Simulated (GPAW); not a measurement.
Records of electronic-structure calculations.

```json
{"subject": "MoGe2As4 monolayer in an electric field", "lattice_ang": [[3.6824, 0.0, 0.0], [-1.8412, 3.1891, 0.0], [0.0, 0.0, 28.2269]], "atoms": [["As", 1.0, 1.0, 0.3188], ["Ge", 0.3333, 0.6667, 0.3609], ["As", 0.3333, 0.6667, 0.4481], ["Mo", 1.0, 1.0, 0.5], ["As", 0.3333, 0.6667, 0.5519], ["Ge", 0.3333, 0.6667, 0.6391], ["As", 1.0, 0.0, 0.6812]], "method": "GPAW, PAW setups; slab in vacuum (and 2 further levels or steps)", "program": "GPAW 26.7.0", "settings_of_one_run": "mode pw, cutoff 400 eV, PBE, k mesh (9, 9), fermi-dirac smearing, smearing width 0.05 eV, nbands 200, dipole on, probe 6.8 Å, vac 9 Å", "cost": "9 runs, 71 min in all on 1 thread of Arm Neoverse V2, shared host (the runs of this entry)", "notes": "The layer’s cell and atoms come from the relaxation; spin-orbit coupling and temperature are left out.", "results": {"work_function_upper_and_lower_face_fermi_level_placed_in_the_gap_by_the_smearing": "4.721 and 4.710 eV", "ionisation_energy_from_the_upper_face_highest_filled_level_on_the_mesh": "4.99 eV", "electron_affinity_from_the_upper_face_lowest_empty_kohn_sham_level_on_the_mesh": "4.48 eV", "dipole_along_the_normal": "9.3e-4 e Å, near the numerical noise", "induced_dipole_per_field": "0.800 e Å per V/Å", "out_of_plane_polarisability_per_area_alpha_eps_0_a": "12.3 Å"}}
```

[Logs are printed without paths, hosts, clocks, repeated set-up lines and the standing remarks that a program may print on its own settings, such as how far it seeks lower states.]

[Hosts, paths, dates, database ids (printed as entryN), source tags and the programs' standing remarks are cut or masked in the printed files.]
